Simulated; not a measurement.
# Sr on Al(111): change of the work function

Aim: the work function of Al(111) at several coverages of Sr (hcp site), and the dipole that each adsorbate carries.

Calculated with an electronic-structure code; plane-wave DFT, PBE, built-in PAW.

Report form: the programs' logs are mostly left out.

## Step 1: The structure

The cell holds 4 atoms: 4 Al. Cell: a = 2.864 Å, b = 2.864 Å, c = 25.015 Å, α = 90.0°, β = 90.0°, γ = 60.0°. Vacuum lies along c.

## Step 2: The clean slab

The bare slab comes first, as the zero from which every change is counted. The two lowest layers are held at bulk places and the upper ones relax. The dipole correction removes the false field that a one-sided slab makes across the periodic vacuum, so each face gets a flat vacuum level of its own.

input.yaml

```yaml
crystal:
  lattice:
    - [2.8637824638, 0.0, 0.0]
    - [1.4318912319, 2.4801083646, 0.0]
    - [0.0, 0.0, 25.0148057707]
  atoms:
    - { symbol: Al, position: [0.0, 0.0, 0.3597869231] }
    - { symbol: Al, position: [0.3333333333, 0.3333333333, 0.4532623077] }
    - { symbol: Al, position: [0.6666666667, 0.6666666667, 0.5467376923] }
    - { symbol: Al, position: [0.0, 0.0, 0.6402130769] }
kpoints:
  mp_grid: { grid: [12, 12, 1] }
hamiltonian:
  xc: pbe
scf:
  occupations: { method: fermi_dirac, width: 0.1 }
  convergence: { dr2_threshold: 1.0e-08 }
efield:
  axis: 3
  dipole_correction: true
  ramp_position: 0.97
  ramp_width: 0.06
relax:
  f_tol: 0.02
  max_steps: 60
  constraints: [{ sites: [0, 1] }]
output:
  write_potential: true
  write_density: true
  volumetric_format: npy
```

On the command line:

```bash
> dft run input.yaml --threads 4 --pin off --max-ram 6144MiB --backend cpu --events-out ev --progress --plain --runs-dir out
```

Run time: 2.2 s. Hardware: 4 threads of Arm Neoverse V2, shared host; peak memory 0.38 GiB; 8 s of CPU time.

The steps of the relaxation:

```tsv
step	energy less that of the first step (eV)	largest force component (eV/Å)
1	0.0000	0.1320
2	-0.0031	0.0570
3	-0.0034	0.0024
```

Forces are held to the 6 operations that the run works with; a distortion that breaks them can't arise in this run.

The atoms that moved most (Å):

```tsv
atom	dx	dy	dz	length
Al4	0.000	0.000	-0.057	0.057
Al3	0.000	0.000	-0.053	0.053
```

The relaxed structure:

```cif
data_structure
_symmetry_space_group_name_H-M 'P 1'
_symmetry_Int_Tables_number 1
_cell_length_a 2.8638
_cell_length_b 2.8638
_cell_length_c 25.0148
_cell_angle_alpha 90.000
_cell_angle_beta 90.000
_cell_angle_gamma 60.000
_cell_volume 177.67
loop_
_atom_site_label
_atom_site_type_symbol
_atom_site_fract_x
_atom_site_fract_y
_atom_site_fract_z
_atom_site_occupancy
Al1 Al 0.00000 0.00000 0.35979 1
Al2 Al 0.33333 0.33333 0.45326 1
Al3 Al 0.66667 0.66667 0.54464 1
Al4 Al 0.00000 0.00000 0.63792 1
```

Numbers from this step:

```
energy at zero smearing   : -2149.2508 eV
work function, upper face : 4.021 eV
dipole along the normal   : -7.22e-5 e·Å
```

Running mean over 2.338 Å of the planar mean; the ramp of the sawtooth is left out. Table of electron's electrostatic potential energy less the Fermi level by z:

z (Å), electron's electrostatic potential energy less the Fermi level (eV) and a bar from the least value:
```
      3.5       4.02 ##############################
      4.0       4.02 ##############################
      4.5       4.02 ##############################
      5.0       4.01 ##############################
      5.5       3.99 ##############################
      6.0       3.92 ##############################
      6.5       3.69 #############################
      7.0       2.91 ##########################
      7.5       1.00 ####################
      8.0      -1.37 ############
      8.5      -3.48 #####
      9.0      -4.40 #
      9.5      -4.56 #
     10.0      -4.58 #
     10.5      -4.60 #
     11.0      -4.61 #
     11.5      -4.65 #
     12.0      -4.78 
     12.5      -4.81 
     13.0      -4.77 
     13.5      -4.65 #
     14.0      -4.62 #
     14.5      -4.62 #
     15.0      -4.59 #
     15.5      -4.56 #
     16.0      -4.37 #
     16.5      -3.33 #####
     17.0      -1.17 ############
     17.5       1.19 ####################
     18.0       3.02 ###########################
     18.5       3.72 #############################
     19.0       3.93 ##############################
     19.5       3.99 ##############################
     20.0       4.01 ##############################
     20.5       4.02 ##############################
     21.0       4.02 ##############################
     21.5       4.02 ##############################
```

The relaxation took 3 steps and lowered the energy by 0.0034 eV; the largest force on the free atoms ends at 0.0024 eV/Å.

The work function of the upper face is 4.02 eV.

## Step 3: Adsorbate added, k-mesh 3×3×1, coverage 0.0625 ML

System of this step: Sr/Al(111). The cell holds 65 atoms: 64 Al and 1 Sr. Cell: a = 11.455 Å, b = 11.455 Å, c = 27.834 Å, α = 90.0°, β = 90.0°, γ = 60.0°. Vacuum lies along c.

The clean slab as it ended is repeated in the plane and the adsorbate is set on one face; the cell's size fixes the coverage, and the k-mesh shrinks with it to keep the sampling density about even. Adsorbate and upper layers relax, since the dipole depends on the height.

input.yaml

```yaml
crystal:
  lattice:
    - [11.4551298553, 0.0, 0.0]
    - [5.7275649276, 9.9204334583, 0.0]
    - [0.0, 0.0, 27.8342072551]
  atoms:
    - { symbol: Al, position: [0.0, 0.0, 0.323343141] }
    - { symbol: Al, position: [0.0833333333, 0.0833333333, 0.4073501532] }
    - { symbol: Al, position: [0.1666666667, 0.1666666667, 0.4894682145] }
    - { symbol: Al, position: [0.0, 0.0, 0.5733057935] }
    - { symbol: Al, position: [0.0, 0.25, 0.323343141] }
    - { symbol: Al, position: [0.0833333333, 0.3333333333, 0.4073501532] }
    - { symbol: Al, position: [0.1666666667, 0.4166666667, 0.4894682145] }
    - { symbol: Al, position: [0.0, 0.25, 0.5733057935] }
[... 53 atom lines left out ...]
    - { symbol: Al, position: [0.8333333333, 0.8333333333, 0.4073501532] }
    - { symbol: Al, position: [0.9166666667, 0.9166666667, 0.4894682145] }
    - { symbol: Al, position: [0.75, 0.75, 0.5733057935] }
    - { symbol: Sr, position: [0.1666666667, 0.1666666667, 0.676656859] }
kpoints:
  mp_grid: { grid: [3, 3, 1] }
hamiltonian:
  xc: pbe
scf:
  occupations: { method: fermi_dirac, width: 0.1 }
  convergence: { dr2_threshold: 1.0e-08 }
efield:
  axis: 3
  dipole_correction: true
  ramp_position: 0.97
  ramp_width: 0.06
relax:
  f_tol: 0.02
  max_steps: 60
  constraints:
    - { sites: [0, 1, 4, 5, 8, 9, 12, 13, 16, 17, 20, 21, 24, 25, 28, 29, 32, 33, 36, 37, 40, 41, 44, 45, 48, 49, 52, 53, 56, 57, 60, 61] }
output:
  bader: true
  write_potential: true
  write_density: true
  volumetric_format: npy
```

The job ended after 5.1 min (4 threads; peak memory 5.2 GiB; 20 min of CPU time).

Relaxation path:

```tsv
step	energy less that of the first step (eV)	largest force component (eV/Å)
1	0.0000	0.5664
2	-0.0806	0.3148
3	-0.0943	0.1954
4	-0.0988	0.0118
```

Forces are held to the 6 operations that the run works with; a distortion that breaks them can't arise in this run.

The atoms that moved most (Å):

```tsv
atom	dx	dy	dz	length
Sr65	0.000	0.000	-0.267	0.267
Al12	0.000	-0.005	0.090	0.090
Al36	-0.005	0.003	0.090	0.090
Al4	0.005	0.003	0.090	0.090
Al20	0.000	-0.056	-0.051	0.076
Al8	-0.048	0.028	-0.051	0.076
Al24	0.048	0.028	-0.051	0.076
Al63	0.003	0.001	0.020	0.020
```

This step gave:

```
energy at zero smearing        : -37932.5251 eV
work function, upper face      : 2.762 eV
work function, lower face      : 4.046 eV
dipole along the normal        : 0.8062 e·Å
step between the vacuum levels : -1.284 eV
```

Running mean over 2.338 Å of the planar mean; the ramp of the sawtooth is left out. The electron's electrostatic potential energy less the Fermi level by z:

```tsv
z (Å)	electron's electrostatic potential energy less the Fermi level (eV)
3.5	4.05
4.0	4.05
4.5	4.04
5.0	4.04
5.5	4.02
6.0	3.95
6.5	3.72
7.0	2.94
7.5	1.02
8.0	-1.35
8.5	-3.46
9.0	-4.39
9.5	-4.55
10.0	-4.57
10.5	-4.59
11.0	-4.60
11.5	-4.63
12.0	-4.74
12.5	-4.77
13.0	-4.73
13.5	-4.63
14.0	-4.60
14.5	-4.59
15.0	-4.56
15.5	-4.54
16.0	-4.37
16.5	-3.45
17.0	-1.60
17.5	0.167
18.0	1.45
18.5	1.82
19.0	1.86
19.5	2.03
20.0	2.41
20.5	2.63
21.0	2.71
21.5	2.74
22.0	2.75
22.5	2.76
23.0	2.76
23.5	2.76
24.0	2.76
24.5	2.76
```

The relaxation took 4 steps and lowered the energy by 0.099 eV; the largest force on the free atoms ends at 0.012 eV/Å.

The covered face has 2.76 eV, -1.26 eV against the clean one; the bare back face has moved by +0.03 eV, a measure of how thin the slab is.

## Step 4: Adsorbate added, k-mesh 4×4×1, coverage 0.111 ML

System of this step: Sr/Al(111). The cell holds 37 atoms: 36 Al and 1 Sr. Cell: a = 8.591 Å, b = 8.591 Å, c = 27.834 Å, α = 90.0°, β = 90.0°, γ = 60.0°. Vacuum lies along c.

Another coverage, to see how the dipoles act on each other as their distance changes.

input.yaml

```yaml
crystal:
  lattice:
    - [8.5913473915, 0.0, 0.0]
    - [4.2956736957, 7.4403250937, 0.0]
    - [0.0, 0.0, 27.8342072551]
  atoms:
    - { symbol: Al, position: [0.0, 0.0, 0.323343141] }
    - { symbol: Al, position: [0.1111111111, 0.1111111111, 0.4073501532] }
    - { symbol: Al, position: [0.2222222222, 0.2222222222, 0.4894682145] }
    - { symbol: Al, position: [0.0, 0.0, 0.5733057935] }
    - { symbol: Al, position: [0.0, 0.3333333333, 0.323343141] }
    - { symbol: Al, position: [0.1111111111, 0.4444444444, 0.4073501532] }
    - { symbol: Al, position: [0.2222222222, 0.5555555556, 0.4894682145] }
    - { symbol: Al, position: [0.0, 0.3333333333, 0.5733057935] }
[... 25 atom lines left out ...]
    - { symbol: Al, position: [0.7777777778, 0.7777777778, 0.4073501532] }
    - { symbol: Al, position: [0.8888888889, 0.8888888889, 0.4894682145] }
    - { symbol: Al, position: [0.6666666667, 0.6666666667, 0.5733057935] }
    - { symbol: Sr, position: [0.2222222222, 0.2222222222, 0.676656859] }
kpoints:
  mp_grid: { grid: [4, 4, 1] }
hamiltonian:
  xc: pbe
scf:
  occupations: { method: fermi_dirac, width: 0.1 }
  convergence: { dr2_threshold: 1.0e-08 }
efield:
  axis: 3
  dipole_correction: true
  ramp_position: 0.97
  ramp_width: 0.06
relax:
  f_tol: 0.02
  max_steps: 60
  constraints:
    - { sites: [0, 1, 4, 5, 8, 9, 12, 13, 16, 17, 20, 21, 24, 25, 28, 29, 32, 33] }
output:
  bader: true
  write_potential: true
  write_density: true
  volumetric_format: npy
```

It took 2.3 min on 4 threads; peak memory 3.2 GiB; 8 min of CPU time.

Step by step:

```tsv
step	energy less that of the first step (eV)	largest force component (eV/Å)
1	0.0000	0.5487
2	-0.0758	0.3051
3	-0.0900	0.1781
4	-0.0937	0.0109
```

Forces are held to the 6 operations that the run works with; a distortion that breaks them can't arise in this run.

The atoms that moved most (Å):

```tsv
atom	dx	dy	dz	length
Sr37	0.000	0.000	-0.267	0.267
Al28	-0.006	0.004	0.092	0.092
Al4	0.006	0.004	0.092	0.092
Al12	0.000	-0.007	0.092	0.092
Al20	0.043	0.025	-0.058	0.076
Al8	-0.043	0.025	-0.058	0.076
Al16	0.000	-0.050	-0.058	0.076
Al35	0.000	0.000	0.043	0.043
```

Final coordinates:

```xyz
37
Lattice="8.5913 0.0000 0.0000 4.2957 7.4403 0.0000 0.0000 0.0000 27.8342" Properties=species:S:1:pos:R:3
Al    0.0000    0.0000    9.0000
Al    1.4319    0.8267   11.3383
Al    2.8638    1.6534   13.6058
Al    0.0065    0.0037   16.0490
Al    1.4319    2.4801    9.0000
Al    2.8638    3.3068   11.3383
Al    4.2875    4.1454   13.6331
Al    1.3890    2.5049   15.8995
Al    2.8638    4.9602    9.0000
Al    4.2957    5.7869   11.3383
Al    5.7132    6.6148   13.6331
Al    2.8638    4.9527   16.0490
Al    2.8638    0.0000    9.0000
Al    4.2957    0.8267   11.3383
Al    5.7337    1.6404   13.6331
Al    2.8638   -0.0495   15.8995
Al    4.2957    2.4801    9.0000
Al    5.7276    3.3068   11.3383
Al    7.1595    4.1335   13.6190
Al    4.3386    2.5049   15.8995
Al    5.7276    4.9602    9.0000
Al    7.1595    5.7869   11.3383
Al    8.6057    6.6148   13.6331
Al    5.7288    4.9595   15.9628
Al    5.7276    0.0000    9.0000
Al    7.1595    0.8267   11.3383
Al    8.5852    1.6404   13.6331
Al    5.7211    0.0037   16.0490
Al    7.1595    2.4801    9.0000
Al    8.5913    3.3068   11.3383
Al   10.0314    4.1454   13.6331
Al    7.1595    2.4815   15.9628
Al    8.5913    4.9602    9.0000
Al   10.0232    5.7869   11.3383
Al   11.4551    6.6136   13.6669
Al    8.5901    4.9595   15.9628
Sr    2.8638    1.6534   18.5669
```

This step gave:

- energy at zero smearing: -22887.7057 eV
- work function, upper face: 2.315 eV
- work function, lower face: 4.034 eV
- dipole along the normal: 0.6070 e·Å
- step between the vacuum levels: -1.718 eV

The relaxation took 4 steps and lowered the energy by 0.094 eV; the largest force on the free atoms ends at 0.011 eV/Å.

The covered face has 2.32 eV, -1.71 eV against the clean one; the bare back face has moved by +0.02 eV, a measure of how thin the slab is.

## Step 5: The covered slab, k-mesh 6×6×1, coverage 0.25 ML

System of this step: Sr/Al(111). The cell holds 17 atoms: 16 Al and 1 Sr. Its edges and angles: a = 5.728 Å, b = 5.728 Å, c = 27.834 Å, α = 90.0°, β = 90.0°, γ = 60.0°. Vacuum lies along c.

input.yaml

```yaml
crystal:
  lattice:
    - [5.7275649276, 0.0, 0.0]
    - [2.8637824638, 4.9602167292, 0.0]
    - [0.0, 0.0, 27.8342072551]
  atoms:
    - { symbol: Al, position: [0.0, 0.0, 0.323343141] }
    - { symbol: Al, position: [0.1666666667, 0.1666666667, 0.4073501532] }
    - { symbol: Al, position: [0.3333333333, 0.3333333333, 0.4894682145] }
    - { symbol: Al, position: [0.0, 0.0, 0.5733057935] }
    - { symbol: Al, position: [0.0, 0.5, 0.323343141] }
    - { symbol: Al, position: [0.1666666667, 0.6666666667, 0.4073501532] }
    - { symbol: Al, position: [0.3333333333, 0.8333333333, 0.4894682145] }
    - { symbol: Al, position: [0.0, 0.5, 0.5733057935] }
    - { symbol: Al, position: [0.5, 0.0, 0.323343141] }
    - { symbol: Al, position: [0.6666666667, 0.1666666667, 0.4073501532] }
    - { symbol: Al, position: [0.8333333333, 0.3333333333, 0.4894682145] }
    - { symbol: Al, position: [0.5, 0.0, 0.5733057935] }
    - { symbol: Al, position: [0.5, 0.5, 0.323343141] }
    - { symbol: Al, position: [0.6666666667, 0.6666666667, 0.4073501532] }
    - { symbol: Al, position: [0.8333333333, 0.8333333333, 0.4894682145] }
    - { symbol: Al, position: [0.5, 0.5, 0.5733057935] }
    - { symbol: Sr, position: [0.3333333333, 0.3333333333, 0.676656859] }
kpoints:
  mp_grid: { grid: [6, 6, 1] }
hamiltonian:
  xc: pbe
scf:
  occupations: { method: fermi_dirac, width: 0.1 }
  convergence: { dr2_threshold: 1.0e-08 }
efield:
  axis: 3
  dipole_correction: true
  ramp_position: 0.97
  ramp_width: 0.06
relax:
  f_tol: 0.02
  max_steps: 60
  constraints: [{ sites: [0, 1, 4, 5, 8, 9, 12, 13] }]
output:
  bader: true
  dos: { projected: true, e_range: [-8, 4] }
  write_potential: true
  write_density: true
  volumetric_format: npy
  elf: true
```

Elapsed: 59 s, on 4 threads; peak memory 1.2 GiB.

Step by step:

```tsv
step	energy less that of the first step (eV)	largest force component (eV/Å)
1	0.0000	0.2821
2	-0.0536	0.1992
3	-0.0852	0.1263
4	-0.0961	0.0501
5	-0.1020	0.0276
6	-0.1025	0.0262
7	-0.1030	0.0083
```

Forces are held to the 6 operations that the run works with; a distortion that breaks them can't arise in this run.

The atoms that moved most (Å):

```tsv
atom	dx	dy	dz	length
Al4	0.000	0.000	0.670	0.670
Sr17	0.000	0.000	-0.234	0.234
Al8	-0.024	0.014	-0.082	0.086
Al12	0.000	-0.028	-0.082	0.086
Al16	0.024	0.014	-0.082	0.086
Al7	-0.040	0.023	0.017	0.050
Al11	0.000	-0.047	0.017	0.050
Al15	0.040	0.023	0.017	0.050
```

Final coordinates:

```cif
data_structure
_symmetry_space_group_name_H-M 'P 1'
_symmetry_Int_Tables_number 1
_cell_length_a 5.7276
_cell_length_b 5.7276
_cell_length_c 27.8342
_cell_angle_alpha 90.000
_cell_angle_beta 90.000
_cell_angle_gamma 60.000
_cell_volume 790.77
loop_
_atom_site_label
_atom_site_type_symbol
_atom_site_fract_x
_atom_site_fract_y
_atom_site_fract_z
_atom_site_occupancy
Al1 Al 0.00000 0.00000 0.32334 1
Al2 Al 0.16667 0.16667 0.40735 1
Al3 Al 0.33333 0.33333 0.48830 1
Al4 Al 0.00000 0.00000 0.59738 1
Al5 Al 0.00000 0.50000 0.32334 1
Al6 Al 0.16667 0.66667 0.40735 1
Al7 Al 0.32393 0.83804 0.49009 1
Al8 Al 0.99435 0.50283 0.57037 1
Al9 Al 0.50000 0.00000 0.32334 1
Al10 Al 0.66667 0.16667 0.40735 1
Al11 Al 0.83804 0.32393 0.49009 1
Al12 Al 0.50283 0.99435 0.57037 1
Al13 Al 0.50000 0.50000 0.32334 1
Al14 Al 0.66667 0.66667 0.40735 1
Al15 Al 0.83804 0.83804 0.49009 1
Al16 Al 0.50283 0.50283 0.57037 1
Sr17 Sr 0.33333 0.33333 0.66824 1
```

The relaxation took 7 steps and lowered the energy by 0.10 eV; the largest force on the free atoms ends at 0.0083 eV/Å.

By hand: a sheet of dipoles makes a step −p/(ε₀A) in the electron's potential. With e/ε₀ = 180.95 V·Å, p = 0.2553 e·Å and A = 28.41 Å², that is −180.95 × (0.2553) / 28.41 = -1.626 eV, and the two vacuum levels of the run differ by -1.626 eV.

The covered face has 2.36 eV, -1.66 eV against the clean one; the bare back face has moved by -0.03 eV, a measure of how thin the slab is.

## Step 6: Work function against coverage

This step: plane-wave DFT, PBE, built-in PAW; work function against coverage.

The runs are now put side by side.

Numbers from this step:

| Property | Result |
| --- | --- |
| work function of the clean face | 4.021 eV |
| largest change of the work function | -1.705 eV |

Work function of the covered face against coverage:

```tsv
coverage (adsorbates/nm²)	work function of the covered face (eV)
0.00	4.02
0.88	2.76
1.56	2.32
3.52	2.36
```

The dipole per adsorbate comes from the change of the cell's dipole. Coverage, by row:

```tsv
coverage (1/nm²)	coverage (ML)	work function (eV)	change (eV)	dipole per adsorbate, positive end outwards (debye)	mean height of the added atoms over the highest substrate atom (Å)
0.88	0.0625	2.762	-1.258	3.878	2.52
1.564	0.1111	2.315	-1.705	2.919	2.518
3.52	0.25	2.361	-1.659	1.228	1.972
```

## Step 7: The slab at 0.25 ML, atoms frozen

This step: plane-wave DFT, PBE, built-in PAW.

To see where the charge goes, the covered slab, the bare substrate and the adsorbate layer are each run at the same frozen positions and on the same grid.

input.yaml

```yaml
crystal:
  lattice:
    - [5.7275649276, 0.0, 0.0]
    - [2.8637824638, 4.9602167292, 0.0]
    - [0.0, 0.0, 27.8342072551]
  atoms:
    - { symbol: Al, position: [0.0, 0.0, 0.323343141] }
    - { symbol: Al, position: [0.1666666667, 0.1666666667, 0.4073501532] }
    - { symbol: Al, position: [0.3333333333, 0.3333333333, 0.4883038606] }
    - { symbol: Al, position: [0.0, 0.0, 0.5973802115] }
    - { symbol: Al, position: [0.0, 0.5, 0.323343141] }
    - { symbol: Al, position: [0.1666666667, 0.6666666667, 0.4073501532] }
    - { symbol: Al, position: [0.3239295181, 0.8380352409, 0.4900880378] }
    - { symbol: Al, position: [-0.0056502983, 0.5028251491, 0.5703745859] }
    - { symbol: Al, position: [0.5, 0.0, 0.323343141] }
    - { symbol: Al, position: [0.6666666667, 0.1666666667, 0.4073501532] }
    - { symbol: Al, position: [0.8380352409, 0.3239295181, 0.4900880378] }
    - { symbol: Al, position: [0.5028251491, -0.0056502983, 0.5703745859] }
    - { symbol: Al, position: [0.5, 0.5, 0.323343141] }
    - { symbol: Al, position: [0.6666666667, 0.6666666667, 0.4073501532] }
    - { symbol: Al, position: [0.8380352409, 0.8380352409, 0.4900880378] }
    - { symbol: Al, position: [0.5028251491, 0.5028251491, 0.5703745859] }
    - { symbol: Sr, position: [0.3333333333, 0.3333333333, 0.6682406612] }
kpoints:
  mp_grid: { grid: [6, 6, 1] }
hamiltonian:
  xc: pbe
scf:
  occupations: { method: fermi_dirac, width: 0.1 }
  convergence: { dr2_threshold: 1.0e-08 }
efield:
  axis: 3
  dipole_correction: true
  ramp_position: 0.97
  ramp_width: 0.06
output:
  write_potential: true
  write_density: true
  volumetric_format: npy
```

Wall time 8.1 s (4 threads); peak memory 1.1 GiB.

Numbers from this step:

```yaml
energy_at_zero_smearing: -12141.5277 eV
dipole_along_the_normal: 0.2554 e·Å
```

The work function of the upper face is 2.36 eV.

## Step 8: The substrate of the 0.25 ML cell alone

System of this step: Sr/Al(111), substrate alone, atoms held. The cell holds 16 atoms: 16 Al. Cell: a = 5.728 Å, b = 5.728 Å, c = 27.834 Å, α = 90.0°, β = 90.0°, γ = 60.0°. Vacuum lies along c.

The second part, atoms unmoved.

input.yaml, as its differences from that of step 7:

```diff
@@ -22,3 +22,2 @@
     - { symbol: Al, position: [0.5028251491, 0.5028251491, 0.5703745859] }
-    - { symbol: Sr, position: [0.3333333333, 0.3333333333, 0.6682406612] }
 kpoints:
```

Elapsed: 5.8 s, on 4 threads; peak memory 1 GiB.

This step gave:

| Property | Result |
| --- | --- |
| energy at zero smearing | -8596.6414 eV |
| work function, upper face | 4.066 eV |
| work function, lower face | 4.042 eV |
| dipole along the normal | -0.003846 e·Å |
| step between the vacuum levels | 0.02450 eV |

The work function of the upper face is 4.07 eV.

(Part 1 of 2 ends here.)

[Logs are printed without paths, hosts, clocks, repeated set-up lines and the standing remarks that a program may print on its own settings, such as how far it seeks lower states.]

[Hosts, paths, dates, database ids (printed as entryN), source tags and the programs' standing remarks are cut or masked in the printed files.]

[Maps of the electrostatic potential energy from the program leave out the sawtooth potential of an applied field or a dipole correction, so their vacuum need not be flat; planar profiles and work functions include it.]
